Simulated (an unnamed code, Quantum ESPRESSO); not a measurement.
# Thickness dependence of honeycomb BP, part 6 of 7

What does each added layer of honeycomb BP bring in screening, and what does it do to the gap?

Quantum ESPRESSO 7.5; plane-wave DFT, PBE, GBRV ultrasoft pseudopotentials; geometry by the unnamed code with PAW datasets.

So far. Step 13 (Electrostatic potential, 2 layers): The slope in the vacuum is 0.100 eV/Å for an applied 0.10 V/Å, as it should be. Step 14 (Band structure, 2 layers: no field): Along this path the valence top lies near K and the conduction bottom near K.

## 16. Relaxation with the unnamed code, 3 layers

Level of this step: plane-wave DFT, PBE-D3(BJ), unnamed-code PAW (unnamed code).

System of this step: honeycomb BP, 3 layers, AA' stacking. The cell holds 6 atoms: 3 P and 3 B. Cell: a = 3.210 Å, b = 3.210 Å, c = 23.600 Å, α = 90.0°, β = 90.0°, γ = 120.0°. It derives from BP. Vacuum lies along c.

File input.yaml:

```yaml
crystal:
  lattice:
    - [3.21, 0.0, 0.0]
    - [-1.605, 2.7799415461, 0.0]
    - [0.0, 0.0, 23.6]
  atoms:
    - { symbol: P, position: [0.6666666667, 0.3333333333, 0.3601694915] }
    - { symbol: B, position: [0.3333333333, 0.6666666667, 0.3601694915] }
    - { symbol: P, position: [0.3333333333, 0.6666666667, 0.5] }
    - { symbol: B, position: [0.6666666667, 0.3333333333, 0.5] }
    - { symbol: P, position: [0.6666666667, 0.3333333333, 0.6398305085] }
    - { symbol: B, position: [0.3333333333, 0.6666666667, 0.6398305085] }
kpoints:
  mp_grid: { grid: [12, 12, 1] }
hamiltonian:
  xc: pbe
  dispersion: d3bj
scf:
  occupations: { method: fermi_dirac, width: 0.05 }
  convergence: { dr2_threshold: 1.0e-08 }
efield:
  axis: 3
  dipole_correction: true
  ramp_position: 0.97
  ramp_width: 0.04
relax:
  f_tol: 0.01
  cell: { fix: [c, alpha, beta] }
output:
  write_potential: true
  write_density: true
  volumetric_format: npy
```

Launch:

```
> dft run input.yaml --threads 2 --pin off --max-ram 4096MiB --backend cpu --events-out ev --progress --plain --runs-dir out
```

Numbers of over 12 decimals in the logs are rounded to 6 here.

The program printed:

```text
[...]
Crystal: 6 atoms, lattice volume = 210.597 Å³
Basis set: ecut = 420 eV, 4183 PW (Γ), exchange–correlation on 48×48×320 points (8 copies of the dense FFT grid, shifted against one another)
Bands: 18, of which v1, the nominal top of the filled ones, is band 12 counted from 1 (11 counted from 0)
Symmetry: 6 space group operations
k-points: 19 of 144 (time reversal used)
[...]
SCF iter   1: F=—  HF=-2735.950078 eV  |F-HF|=—  |Δ(HF+E_count)|=         —  Δρ=1.76e-3  dr2=2.80e-2  ethr=1.77e-3  p=-0.000 e·Å  D=-3.70e-4 V/Å  ΔV_dip=0.01 eV  dr2_dipole=2.65e-6  V_vac-E_F(+/−)=4.56/4.55 eV  ⟨swp⟩=10.4  Hψ=2907  notcnv=0
[...]
SCF iter  10: F=-2735.947870 eV  HF=-2735.947870 eV  |F-HF|=6.74e-9  |Δ(HF+E_count)|=   5.00e-9  Δρ=9.69e-7  dr2=1.01e-9  ethr=4.17e-11  p=-0.000 e·Å  D=-6.85e-8 V/Å  ΔV_dip=0.00 eV  dr2_dipole=1.81e-11  V_vac-E_F(+/−)=4.90/4.90 eV  ⟨swp⟩=10.3  Hψ=2269  notcnv=0
SCF 1 converged in 10 iterations: F = -2735.947870 eV  dr2 = 1.01e-9
[...]
relax step   1: F+E_penalty+E_count = -2735.94786958 eV  Δ(F+E_penalty+E_count) = +0.000e0 eV  max|allowed force component| = 1.941e-1 eV/Å  Δτ_max = 0.0000 Å  P = +0.071 GPa  Ω = 210.597 Å³  fix = [c, alpha, beta]  reactions: c +1.228 GPa  (10 SCF iters, accepted)
Crystal: 6 atoms, lattice volume = 210.140 Å³
Basis set: ecut = 420 eV, 4171 PW (Γ), exchange–correlation on 48×48×320 points (8 copies of the dense FFT grid, shifted against one another)
[...]
SCF iter   9: F=-2736.024657 eV  HF=-2736.024657 eV  |F-HF|=2.05e-10  |Δ(HF+E_count)|=   4.79e-9  Δρ=5.22e-7  dr2=1.84e-9  ethr=4.17e-11  p=-0.000 e·Å  D=-2.69e-6 V/Å  ΔV_dip=0.00 eV  dr2_dipole=1.35e-10  V_vac-E_F(+/−)=4.85/4.85 eV  ⟨swp⟩=9.6  Hψ=2108  notcnv=0
SCF 2 converged in 9 iterations: F = -2736.024657 eV  dr2 = 1.84e-9
relax step   2: F+E_penalty+E_count = -2736.02465691 eV  Δ(F+E_penalty+E_count) = -7.679e-2 eV  max|allowed force component| = 7.949e-2 eV/Å  Δτ_max = 0.1948 Å  P = +0.059 GPa  Ω = 210.140 Å³  energy of the carried Pulay correction = +1.185e-4 eV  fix = [c, alpha, beta]  reactions: c +0.821 GPa  (9 SCF iters, accepted)
Crystal: 6 atoms, lattice volume = 209.541 Å³
Basis set: ecut = 420 eV, 4147 PW (Γ), exchange–correlation on 48×48×320 points (8 copies of the dense FFT grid, shifted against one another)
[...]
SCF iter   9: F=-2736.068824 eV  HF=-2736.068824 eV  |F-HF|=2.82e-9  |Δ(HF+E_count)|=   8.34e-9  Δρ=6.39e-7  dr2=3.71e-9  ethr=4.17e-11  p=0.000 e·Å  D=2.59e-6 V/Å  ΔV_dip=-0.00 eV  dr2_dipole=2.78e-10  V_vac-E_F(+/−)=4.77/4.77 eV  ⟨swp⟩=9.7  Hψ=2163  notcnv=0
SCF 3 converged in 9 iterations: F = -2736.068824 eV  dr2 = 3.71e-9
[...]
relax step   3: F+E_penalty+E_count = -2736.06882394 eV  Δ(F+E_penalty+E_count) = -4.417e-2 eV  max|allowed force component| = 6.000e-2 eV/Å  Δτ_max = 0.1942 Å  P = +0.127 GPa  Ω = 209.541 Å³  energy of the carried Pulay correction = +2.742e-4 eV  fix = [c, alpha, beta]  reactions: c +0.399 GPa  (9 SCF iters, accepted)
[...]
relax step   4: F+E_penalty+E_count = -2736.08249572 eV  Δ(F+E_penalty+E_count) = -1.367e-2 eV  max|allowed force component| = 9.476e-3 eV/Å  Δτ_max = 0.1777 Å  P = +0.038 GPa  Ω = 209.499 Å³  energy of the carried Pulay correction = +2.849e-4 eV  fix = [c, alpha, beta]  reactions: c +0.059 GPa  (10 SCF iters, accepted)
[...]
relax step   5: F+E_penalty+E_count = -2736.08262253 eV  Δ(F+E_penalty+E_count) = -1.268e-4 eV  max|allowed force component| = 1.240e-2 eV/Å  Δτ_max = 0.0402 Å  P = +0.006 GPa  Ω = 209.549 Å³  energy of the carried Pulay correction = +2.720e-4 eV  fix = [c, alpha, beta]  reactions: c +0.011 GPa  (9 SCF iters, accepted)
[...]
relax step   6: F+E_penalty+E_count = -2736.08245271 eV  Δ(F+E_penalty+E_count) = +1.698e-4 eV  max|allowed force component| = 1.131e-2 eV/Å  Δτ_max = 0.0502 Å  P = -0.032 GPa  Ω = 209.608 Å³  energy of the carried Pulay correction = +2.566e-4 eV  fix = [c, alpha, beta]  (9 SCF iters, rejected (line search))
[...]
relax step   7: F+E_penalty+E_count = -2736.08284045 eV  Δ(F+E_penalty+E_count) = -2.179e-4 eV  max|allowed force component| = 1.227e-3 eV/Å  Δτ_max = 0.0151 Å  P = -0.002 GPa  Ω = 209.562 Å³  energy of the carried Pulay correction = +2.685e-4 eV  fix = [c, alpha, beta]  reactions: c +0.003 GPa  (9 SCF iters, accepted)
[...]
SCF iter   3: F=-2736.082538 eV  HF=-2736.082538 eV  |F-HF|=9.82e-11  |Δ(HF+E_count)|=   1.86e-8  Δρ=1.52e-6  dr2=3.86e-9  ethr=2.00e-11  p=0.000 e·Å  D=3.27e-6 V/Å  ΔV_dip=-0.00 eV  dr2_dipole=4.14e-10  V_vac-E_F(+/−)=4.73/4.73 eV  ⟨swp⟩=6.9  Hψ=2195  notcnv=0
SCF 8 converged in 3 iterations: F = -2736.082538 eV  dr2 = 3.86e-9
relax step   8: F+E_penalty+E_count = -2736.08253846 eV  Δ(F+E_penalty+E_count) = +3.020e-4 eV  max|allowed force component| = 1.240e-3 eV/Å  Δτ_max = 0.0000 Å  P = -0.003 GPa  Ω = 209.562 Å³  fix = [c, alpha, beta]  reactions: c -0.002 GPa  stress off target by 4.00e-3 GPa on what of the cell is left free  SCF on the basis re-selected at this cell (its energy is not comparable with the rows above)  (3 SCF iters)
[...]
WARN: The output density's exchange-correlation potential varies sharply where the density is thin. Do not read a vacuum level from v_tot or v_xc, or from such a field of the output density. On a cell that repeats whose density bears no net charge and no dipole along the vacuum's axis use v_es (v_loc + v_h of the components); under efield.dipole_correction with no amplitude use v_es + v_field, which holds any externa [...]
SCF converged after 3 iterations
Free energy (F): -2736.082538 eV
[...]
Internal energy: -2736.082517 eV  (E = F + TS)
E sigma→0 (E₀):  -2736.082528 eV
Entropy (-TS):   -0.000021 eV (-0.004 meV/atom)
Fermi energy:    -0.001957 eV
Dipole field:    D = -0.000023 V/Å  (p = -0.000027 e·Å, saw-weighted, corrected)
Work function:   Φ+ = 4.7353 eV   Φ− = 4.7348 eV
[...]
--- Forces (eV/Å), atoms counted from 1 ---
  atom   1  P     -0.00000000     0.00000000     0.00010032
  atom   2  B      0.00000000     0.00000000     0.00023444
  atom   3  P      0.00000000    -0.00000000    -0.00082379
  atom   4  B      0.00000000    -0.00000000    -0.00120719
  atom   5  P      0.00000000     0.00000000     0.00048627
  atom   6  B      0.00000000     0.00000000     0.00124545
  max |Σ_I F_I| component: 3.55e-5 eV/Å
--- Stress (GPa, compression-positive) ---
       -0.004003      -0.000000       0.000000
       -0.000000      -0.004003       0.000000
        0.000000       0.000000      -0.002446
  P = ⅓ Tr σ = -0.0035 GPa (-0.035 kbar)
--- Band table (eV; the first three rows and the last of 19) ---
  k-point 0: bands = [... 8 lower, -2.0634, -2.0634, -2.0451, -2.0451, 3.2840, 3.8265, 4.2121, 4.2121, ... 2 higher]
  k-point 1: bands = [... 8 lower, -2.5754, -2.3045, -2.2693, -2.2496, 3.3917, 3.8955, 4.0170, 4.1161, ... 2 higher]
  k-point 2: bands = [... 8 lower, -3.4587, -2.7829, -2.7450, -2.7226, 3.4739, 3.6053, 3.6417, 3.9476, ... 2 higher]
  k-point 18: bands = [... 8 lower, -6.6624, -0.6674, -0.6525, -0.4194, 0.4374, 0.6958, 0.7403, 5.0443, ... 2 higher]
--- Relaxed structure (7 steps of the walk, 6 accepted, 1 SCFs on fresh bases) ---
[...]
cell:  # Å, volume = 209.5623 Å³
    - [3.202103, -5.845144332362558e-19, 0]
    - [-1.601051, 2.773102, 0]
    - [0, 0, 23.6]
  atoms:
    - { symbol: P, position: [0.666667, 0.333333, 0.335589] }
    - { symbol: B, position: [0.333333, 0.666667, 0.335563] }
    - { symbol: P, position: [0.333333, 0.666667, 0.500084] }
    - { symbol: B, position: [0.666667, 0.333333, 0.500095] }
    - { symbol: P, position: [0.666667, 0.333333, 0.664329] }
    - { symbol: B, position: [0.333333, 0.666667, 0.664340] }
```

It took 33 s on 2 threads of AMD EPYC 7R13 (Zen 3), shared host; peak memory 0.49 GiB; 65 s of CPU time.

The steps of the relaxation:

```csv
step,energy less that of the first step (eV),largest force component (eV/Å),pressure (GPa),volume (Å³)
1,0.0000,0.1941,0.07,210.60
2,-0.0768,0.0795,0.06,210.14
3,-0.1210,0.0600,0.13,209.54
4,-0.1346,0.0095,0.04,209.50
5,-0.1348,0.0124,0.01,209.55
6,-0.1346,0.0113,-0.03,209.61
7,-0.1350,0.0012,0.00,209.56
8*,-0.1347,0.0012,0.00,209.56
```

Relaxation steps marked * repeat the geometry before them on a plane-wave basis chosen anew for their cell, so energy and pressure can jump there. Relaxation step 6 was tried and not accepted.

```csv
cell as run,before,after,change
a (Å),3.210,3.202,-0.2 %
b (Å),3.210,3.202,-0.2 %
```

The atoms that moved most (Å, along periodic axes as changes of fractional coordinates times the final cell, across vacuum about the mean position):

```csv
atom,dx,dy,dz,length
B2,0.000,0.000,-0.581,0.581
P1,0.000,0.000,-0.580,0.580
B6,0.000,0.000,0.578,0.578
P5,0.000,0.000,0.578,0.578
```

The relaxed structure:

```xyz
6
Lattice="3.2021 0.0000 0.0000 -1.6011 2.7731 0.0000 0.0000 0.0000 23.6000" Properties=species:S:1:pos:R:3
P     1.6011    0.9244    7.9199
B     0.0000    1.8487    7.9193
P     0.0000    1.8487   11.8020
B     1.6011    0.9244   11.8022
P     1.6011    0.9244   15.6782
B     0.0000    1.8487   15.6784
```

Read from the output:

| Quantity | Value |
| --- | --- |
| free energy | -2736.0825 eV |
| Fermi energy | -0.001957 eV |
| gap by band count | 0.8568 eV |
| dipole along the normal | -2.72e-5 e·Å |
| vacuum level at the upper face over a Fermi level inside the gap | 4.735 eV |
| vacuum level at the lower face over a Fermi level inside the gap | 4.735 eV |

## 17. Ground state, 3 layers: no field

Level of this step: plane-wave DFT, PBE, GBRV ultrasoft pseudopotentials (Quantum ESPRESSO 7.5).

File n3.f0.in:

```
&control
  prefix = 'n3.f0'
  outdir = './out'
  pseudo_dir = './pseudo'
  calculation = 'scf'
  tprnfor = .true.
  tefield = .true.
  dipfield = .true.
/
&system
  ibrav = 0
  nat = 6
  ntyp = 2
  ecutwfc = 40
  ecutrho = 200
  occupations = 'smearing'
  smearing = 'fd'
  degauss = 0.004
  edir = 3
  emaxpos = 0.97
  eopreg = 0.04
  eamp = 0.0
  nbnd = 16
/
&electrons
  conv_thr = 1e-09
  mixing_beta = 0.4
  electron_maxstep = 120
  mixing_mode = 'plain'
/
ATOMIC_SPECIES
  P   30.9738  p_pbe_v1.5.uspp.F.UPF
  B   10.8100  b_pbe_v1.4.uspp.F.UPF
CELL_PARAMETERS angstrom
  3.20210274302111 -0.00000000000000 -0.00000000000000
  -1.60105137151056 2.77310232098412 -0.00000000000000
  -0.00000000000000 -0.00000000000000 23.60000000000000
ATOMIC_POSITIONS crystal
  P   0.666666666667 0.333333333333 0.335588644264
  B   0.333333333333 0.666666666667 0.335563427116
  P   0.333333333333 0.666666666667 0.500084401400
  B   0.666666666667 0.333333333333 0.500095102937
  P   0.666666666667 0.333333333333 0.664328792597
  B   0.333333333333 0.666666666667 0.664339631686
K_POINTS automatic
  12 12 1 0 0 0
```

Launch:

```
> OMP_NUM_THREADS=1 mpirun -n 2 pw.x -nk 2 -in n3.f0.in > n3.f0.out
```

The program printed:

```text
[banner, memory and clock lines left out]
Program PWSCF v.7.5 starts
[...]
number of electrons       =        24.00
     number of Kohn-Sham states=           16
     kinetic-energy cutoff     =      40.0000  Ry
     charge density cutoff     =     200.0000  Ry
[...]
number of k points=    74  Fermi-Dirac smearing, width (Ry)=  0.0040
[...]
Dense  grid:    67755 G-vectors     FFT dimensions: (  27,  27, 216)
[...]
negative rho (up, down):  6.136E-05 0.000E+00
[...]
Starting wfcs are   24 randomized atomic wfcs
[...]
negative rho (up, down):  6.762E-05 0.000E+00
[...]
estimated scf accuracy    <       0.50683817 Ry
[...]
negative rho (up, down):  8.921E-05 0.000E+00
[...]
estimated scf accuracy    <       0.06765564 Ry
[...]
negative rho (up, down):  1.247E-04 0.000E+00
[...]
estimated scf accuracy    <       0.01167727 Ry
[...]
negative rho (up, down):  1.376E-04 0.000E+00
[...]
estimated scf accuracy    <       0.00044003 Ry
[...]
negative rho (up, down):  1.448E-04 0.000E+00
[...]
estimated scf accuracy    <       0.00005324 Ry
[...]
negative rho (up, down):  1.473E-04 0.000E+00
[...]
estimated scf accuracy    <       0.00000601 Ry
[...]
negative rho (up, down):  1.491E-04 0.000E+00
[...]
estimated scf accuracy    <       0.00000077 Ry
[...]
negative rho (up, down):  1.500E-04 0.000E+00
[...]
estimated scf accuracy    <       0.00000050 Ry
[...]
negative rho (up, down):  1.505E-04 0.000E+00
[...]
estimated scf accuracy    <       0.00000018 Ry
[...]
negative rho (up, down):  1.508E-04 0.000E+00
[...]
estimated scf accuracy    <          4.7E-09 Ry
[...]
negative rho (up, down):  1.510E-04 0.000E+00
[...]
estimated scf accuracy    <          2.9E-09 Ry
[...]
negative rho (up, down):  1.511E-04 0.000E+00
[...]
Total length         42.8136 bohr
[...]
estimated scf accuracy    <          2.2E-09 Ry
[...]
negative rho (up, down):  1.513E-04 0.000E+00
[...]
Computed dipole along edir(3) :
        Dipole                0.0000 Ry au,          0.0000 Debye
        Dipole field          0.0000 Ry au,
        Potential amp.       -0.0000 Ry
        Total length         42.8136 bohr
[...]
the Fermi energy is    -0.0157 ev
!    total energy              =     -65.74725397 Ry
     estimated scf accuracy    <          7.5E-11 Ry
     smearing contrib. (-TS)   =      -0.00000322 Ry
     internal energy E=F+TS    =     -65.74725075 Ry
[...]
one-electron contribution =    -477.39851576 Ry
     hartree contribution      =     244.23983673 Ry
     xc contribution           =     -26.62639220 Ry
     ewald contribution        =     194.03782048 Ry
     electric field correction =       0.00000000 Ry
     convergence has been achieved in  13 iterations
     negative rho (up, down):  1.513E-04 0.000E+00
[...]
Total force =     0.005363     Total SCF correction =     0.000016
[...]
```

Read from the output:

- free energy: -894.5370 eV
- Fermi energy: -0.0157 eV
- dipole along the normal: 0 e·Å
- valence top, on the run's zero: -0.4353 eV
- conduction bottom, on the run's zero: 0.4287 eV
- gap by band count: 0.8641 eV

## 18. Electrostatic potential, 3 layers

File n3.f0.pot.in:

```
&inputpp
  prefix = 'n3.f0'
  outdir = './out'
  filplot = 'n3.f0.pot.dat'
  plot_num = 11
/
```

Launch:

```
> OMP_NUM_THREADS=1 mpirun -n 2 pp.x -in n3.f0.pot.in > n3.f0.pot.out
```

Numbers from this step:

| Quantity | Value |
| --- | --- |
| slope of the potential above | 3.41e-5 eV/Å |
| upper vacuum line continued to the top atoms, over the valence top | 5.153 eV |
| slope of the potential below | -2.38e-5 eV/Å |
| lower vacuum line continued to the bottom atoms, over the valence top | 5.154 eV |
| vacuum level at the upper face over the valence top of the mesh | 5.154 eV |
| vacuum level at the lower face over the valence top of the mesh | 5.154 eV |

## 19. SCF with pw.x, 3 layers: field 0.1 V/Å

n3.f1.in is the input of step 17 with these lines changed:

```diff
@@ -1,3 +1,3 @@
 &control
-  prefix = 'n3.f0'
+  prefix = 'n3.f1'
   outdir = './out'
@@ -21,3 +21,3 @@
   eopreg = 0.04
-  eamp = 0.0
+  eamp = 0.00194469
   nbnd = 16
@@ -29,2 +29,3 @@
   mixing_mode = 'plain'
+  startingpot = 'file'
 /
```

Launch:

```
> cp -r out/n3.f0.save out/n3.f1.save
> OMP_NUM_THREADS=1 mpirun -n 2 pw.x -nk 2 -in n3.f1.in > n3.f1.out
```

The program printed:

```text
[banner, memory and clock lines left out]
Program PWSCF v.7.5 starts
[...]
number of electrons       =        24.00
     number of Kohn-Sham states=           16
     kinetic-energy cutoff     =      40.0000  Ry
     charge density cutoff     =     200.0000  Ry
[...]
number of k points=    74  Fermi-Dirac smearing, width (Ry)=  0.0040
[...]
Dense  grid:    67755 G-vectors     FFT dimensions: (  27,  27, 216)
[...]
The initial density is read from file :
[...]
negative rho (up, down):  1.513E-04 0.000E+00
[...]
Starting wfcs are   24 randomized atomic wfcs
[...]
negative rho (up, down):  1.516E-04 0.000E+00
[...]
estimated scf accuracy    <       0.00402882 Ry
[...]
negative rho (up, down):  1.519E-04 0.000E+00
[...]
estimated scf accuracy    <       0.00597210 Ry
[...]
negative rho (up, down):  1.520E-04 0.000E+00
[...]
estimated scf accuracy    <       0.00002822 Ry
[...]
negative rho (up, down):  1.517E-04 0.000E+00
[...]
estimated scf accuracy    <       0.00000103 Ry
[...]
negative rho (up, down):  1.516E-04 0.000E+00
[...]
estimated scf accuracy    <       0.00000038 Ry
[...]
negative rho (up, down):  1.515E-04 0.000E+00
[...]
estimated scf accuracy    <       0.00000005 Ry
[...]
negative rho (up, down):  1.514E-04 0.000E+00
[...]
estimated scf accuracy    <       0.00000002 Ry
[...]
negative rho (up, down):  1.513E-04 0.000E+00
[...]
estimated scf accuracy    <          1.0E-09 Ry
[...]
negative rho (up, down):  1.513E-04 0.000E+00
[...]
Computed dipole along edir(3) :
        Dipole                0.0819 Ry au,          0.2083 Debye
        Dipole field          0.0007 Ry au,
        E field amplitude [Ha a.u.]:  1.9447E-03
        Potential amp.        0.1042 Ry
        Total length         42.8136 bohr
[...]
the Fermi energy is     0.0003 ev
!    total energy              =     -65.74741298 Ry
     estimated scf accuracy    <          8.5E-10 Ry
     smearing contrib. (-TS)   =      -0.00000378 Ry
     internal energy E=F+TS    =     -65.74740920 Ry
[...]
one-electron contribution =    -477.39808449 Ry
     hartree contribution      =     244.23945778 Ry
     xc contribution           =     -26.62634393 Ry
     ewald contribution        =     194.03782048 Ry
     electric field correction =      -0.00025903 Ry
     convergence has been achieved in   9 iterations
     negative rho (up, down):  1.513E-04 0.000E+00
[...]
Total force =     0.005367     Total SCF correction =     0.000088
[...]
```

Numbers from this step:

| Property | Result |
| --- | --- |
| free energy | -894.5391 eV |
| Fermi energy | 3.00e-4 eV |
| dipole along the normal | 0.04337 e·Å |
| valence top, on the run's zero | -0.4008 eV |
| conduction bottom, on the run's zero | 0.4257 eV |
| gap by band count | 0.8265 eV |

## 20. Electrostatic potential, 3 layers

File n3.f1.pot.in:

```
&inputpp
  prefix = 'n3.f1'
  outdir = './out'
  filplot = 'n3.f1.pot.dat'
  plot_num = 11
/
```

Launch:

```
> OMP_NUM_THREADS=1 mpirun -n 2 pp.x -in n3.f1.pot.in > n3.f1.pot.out
```

Numbers from this step:

```
slope of the potential above                                          : 0.1000 eV/Å
upper vacuum line continued to the top atoms, over the valence top    : 5.080 eV
slope of the potential below                                          : 0.09997 eV/Å
lower vacuum line continued to the bottom atoms, over the valence top : 5.188 eV
```

The slope in the vacuum is 0.100 eV/Å for an applied 0.10 V/Å, as it should be.

(Part 6 of 7 ends here.)

[Logs are printed without paths, hosts, clocks, repeated set-up lines and the standing remarks that a program may print on its own settings, such as how far it seeks lower states.]

[Hosts, paths, dates, database ids (printed as entryN), source tags and the programs' standing remarks are cut or masked in the printed files.]

[Maps of the electrostatic potential energy from the unnamed code leave out the sawtooth potential of an applied field or a dipole correction, so their vacuum need not be flat; planar profiles and work functions include it.]
